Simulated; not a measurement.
# The substitutional impurity Si_Ga in GaN (F-43m) at charge 0, part 2 of 2

How does the lattice of GaN (F-43m) respond to Si_Ga at charge 0, and which states lie at the filling edge? The model is a cell of 54 host atoms with 1 Ga taken out and 1 Si put in.

Plane-wave PAW DFT, r2SCAN and HSE06; relaxation and single points of a defect supercell.

So far: Set-up; Geometry, r2SCAN; Single point on the relaxed structure.

**3. Single point on the relaxed structure (continued)**

Level of this step: plane-wave PAW DFT, r2SCAN; single point of a supercell; PAW set soft_1.

States next to the filling edge at the first k-point, on the run's own zero (eigenstates.tsv). The participation number counts the atoms that a state is spread over, of 54; bands count from 0.

```csv
spin,band,energy (eV),occupation,participation,largest share on,share
down,232,8.599,1.00,28.3,N38,0.08
down,233,8.633,1.00,31.2,N6,0.05
down,234,8.829,1.00,34.5,N42,0.05
down,235,8.829,1.00,34.5,N38,0.05
down,236,9.287,1.00,31.8,N2,0.05
down,237,9.287,1.00,31.8,N44,0.05
down,238,12.172,0.00,53.0,N20,0.02
down,239,13.803,0.00,46.5,Si35,0.04
down,240,13.872,0.00,46.0,Si35,0.04
down,241,13.872,0.00,46.0,Si35,0.04
down,242,14.019,0.00,52.1,Ga23,0.03
up,233,8.595,1.00,31.1,N6,0.05
up,234,8.790,1.00,34.4,N50,0.05
up,235,8.790,1.00,34.4,N38,0.05
up,236,9.247,1.00,31.8,N44,0.05
up,237,9.247,1.00,31.8,N40,0.05
up,238,12.096,1.00,52.9,N20,0.02
up,239,13.732,0.00,46.3,Si35,0.04
up,240,13.804,0.00,45.4,Si35,0.04
up,241,13.804,0.00,45.4,Si35,0.04
up,242,13.964,0.00,52.1,Ga23,0.03
up,243,14.355,0.00,45.7,N36,0.04
```

The largest moments in the atoms' spheres: N20 0.02, N50 0.02, N42 0.02, N54 0.02, N24 0.02, N32 0.02 μB.

Contact couplings A = (2/3) μ0 ge μB gN μN ρs / (2S h), for each element's most abundant magnetic isotope:

```csv
atom,isotope,distance from the centre (Å),contact spin density (e/Å³),A (MHz)
Ga23,69Ga,3.18,1.15,183.1
Ga31,69Ga,3.18,1.15,183.1
Ga53,69Ga,3.18,1.15,183.1
Ga17,69Ga,3.17,1.12,178.9
Ga29,69Ga,3.17,1.12,178.9
Ga33,69Ga,3.17,1.12,178.9
Ga5,69Ga,3.18,1.10,175.9
Ga13,69Ga,3.18,1.10,175.9
Ga21,69Ga,3.18,1.10,175.9
Ga25,69Ga,3.18,1.10,175.9
```

**4. Single point, HSE06**

Exact exchange opens the gap and lessens the self-interaction that spreads bound carriers; this run is a single point, since a relaxation would cost many times more. This run also reports how far each state near the gap is spread, and the spin density at the nuclei.

q0_M1.hybm/input.yaml

```yaml
crystal:
  checkpoint: "../q0_M1.relax.run"
  host: checkpoint
basis:
  ecutwfc: 420
  xc_grid: 2
hamiltonian:
  xc: hse06
  pseudopotentials: { kind: paw, paw: { folder: soft_1 } }
kpoints:
  mp_grid: { grid: [2, 2, 2], shift: [0.5, 0.5, 0.5] }
magnetization:
  spin_polarized: true
  initial_magnetization: 1
  spin_locking: { lock_magnetization: hard }
scf:
  occupations: { method: fixed }
  max_iter: 60
output:
  forces: true
  charged_corrections:
    epsilon: 6.0
    static_epsilon: 10.56
    defect_position: [0.333333, 0.666667, 0.666667]
  eigenvalues: true
  eigenstates: { localisation: true }
  efg: {}
checkpoint:
  write: "../q0_M1.hybm.run"
  compress: false
  write_wavefunctions: false
  write_every: 100000
```

Launch:

```console
> dft run input.yaml --threads 32 --pin off --max-ram 84787MiB --backend cuda --events-out ev --progress --plain --runs-dir out --max-vram 78GiB
```

Numbers of over 12 decimals in the logs are rounded to 6 here.

The log of the run:

```text
[...]
davidson cushion auto → on  (no smearing: the cushion is to keep the highest requested band from converging to the state above it; pin scf.eigensolver.cushion to override)
[...]
Crystal: 54 atoms, lattice volume = 614.353 Å³
Basis set: ecut = 420 eV, 12039 PW (Γ), exchange–correlation on 128×128×128 points (8 copies of the dense FFT grid, shifted against one another)
Bands: 293, of which v1, the nominal top of the filled ones, is band 239 counted from 1 (238 counted from 0)
Symmetry: 6 space group operations
[...]
k-points: 2 of 8 (time reversal used)
[...]
Starting moments: Σ|m| = 1 μB on 54 of 54 sites
[...]
SCF iter   1: F=—  HF=-109405.182713 eV  |Δ(HF+E_count)|=         —  Δρ=5.76e-2 (↑5.56e-2 ↓5.76e-2)  dr2=7.09e1  dr2_m=2.53e-2  M=1.000 μB ∫|m|=1.040 μB  Hψ=6185
[...]
hybrid SCF converged: 2 outer / 15 inner (+13 warm-up), last move |dexx| = 1.94e-5 eV, tail = 5.54e-7 eV
Magnetization: 1.0000 μB (239.0000 up, 238.0000 down)
Absolute magnetization: 1.0304 μB (∫|ρ↑−ρ↓|, with the PAW one-centre terms)
[...]
Per-site moments (μB) at R_I (Å): [(0.0017173, 0.801746), (0.014756, 0.801512), (0.00164001, 0.801805), [... 6 left out ...]
Free energy (F): -109398.699339 eV
Frozen-core exchange: fock
[...]
Internal energy: -109398.699339 eV  (E = F + TS)
E sigma→0 (E₀):  -109398.699339 eV
Fermi energy:    12.815408 (↑ 13.213231, ↓ 8.719709) eV
[...]
--- Forces (eV/Å), atoms counted from 1 ---
  atom   1  Ga    -0.00630773    -0.00072600    -0.00072600
  atom   2  N      0.00271249    -0.00062328    -0.00062328
  [... 4 atoms left out ...]
  [... 48 more lines of this table ...]
  max |Σ_I F_I| component: 4.26e-5 eV/Å
[...]
--- Band table (eV) ---
[...]
```

The job ended after 26 s (1 × NVIDIA GB200 with 32 threads of Arm Neoverse V2, shared host; peak memory 3.5 GiB; 2.4 min of CPU time).

Under HSE06 at a 2×2×2 shifted mesh the largest force component on this structure is 0.01 eV/Å.

The largest moments in the atoms' spheres: N42 0.02, N50 0.02, N20 0.02, N34 0.02, N18 0.02, N30 0.02 μB.

Isotropic hyperfine couplings from the contact spin densities (Fermi contact term with core polarisation, no dipolar part), the largest:

```csv
atom,isotope,distance from the centre (Å),contact spin density (e/Å³),A (MHz)
Ga23,69Ga,3.18,1.09,174.2
Ga31,69Ga,3.18,1.09,174.2
Ga53,69Ga,3.18,1.09,174.2
Ga17,69Ga,3.17,1.06,168.3
Ga29,69Ga,3.17,1.06,168.3
```

**5. Results**

```json
{"charge": "0", "total moment": "1.00 μB, locked in the input", "energy gained in the first finished relaxation of this state as set up": "2.40 eV, from the randomly displaced start", "largest displacement from the ideal sites (r2SCAN)": "0.16 Å", "neighbours of Si35 (r2SCAN)": "N 1.79, N 1.79, N 1.79, N 1.79, Ga 3.18, Ga 3.18, Ga 3.18, Ga 3.18, Ga 3.18, Ga 3.18, Ga 3.18, Ga 3.18, Ga 3.18, Ga 3.18 Å", "move of Si35 off its site": "0.00 Å", "states at the filling edge (r2SCAN, 2×2×2 shifted mesh)": "highest filled above lowest empty", "largest moment in an atom's sphere (r2SCAN, 2×2×2 shifted mesh)": "0.02 μB on N20, 4.9 Å from the centre; 7 or more others come within a tenth of that", "states at the filling edge (HSE06, 2×2×2 shifted mesh)": "highest filled above lowest empty", "largest moment in an atom's sphere (HSE06, 2×2×2 shifted mesh)": "0.02 μB on N42, 4.9 Å from the centre; 7 or more others come within a tenth of that"}
```

**Reading.** At charge 0 the cell relaxes by 2.40 eV from its start (a figure that depends in part on that start) in its first finished relaxation; after the last one (r2SCAN) atoms stand up to 0.16 Å from the ideal sites. The energy fell by 2.396 eV from the randomly displaced start; against the sites as typed, N30 ends farthest off, by 0.16 Å, once the mean shift is taken out. Under r2SCAN at a 2×2×2 shifted mesh, the highest filled level lies above the lowest empty one, over k-points or spin channels, which fixed occupations don't describe. Under r2SCAN the spin or a carrier reads as spread out; as far as it is, those hyperfine couplings shrink as the cell grows and aren't those of a centre alone. Under HSE06 at a 2×2×2 shifted mesh, the highest filled level lies above the lowest empty one, over k-points or spin channels, which fixed occupations don't describe. Under HSE06 the spin or a carrier reads as spread out; as far as it is, those hyperfine couplings shrink as the cell grows and aren't those of a centre alone. What this leaves open (r2SCAN results): r2SCAN makes the gap too small and tends to spread out bound carriers.

[Logs are printed without paths, hosts, clocks, repeated set-up lines and the standing remarks that a program may print on its own settings, such as how far it seeks lower states.]

[Hosts, paths, dates, database ids (printed as entryN), source tags and the programs' standing remarks are cut or masked in the printed files.]

[A defect's name tells the site on which it was built; relaxed atoms can leave that site.]

[For some hosts the program warned that the k-mesh of the response run may be too coarse for force constants and the static dielectric constant; such warnings are not shown here.]
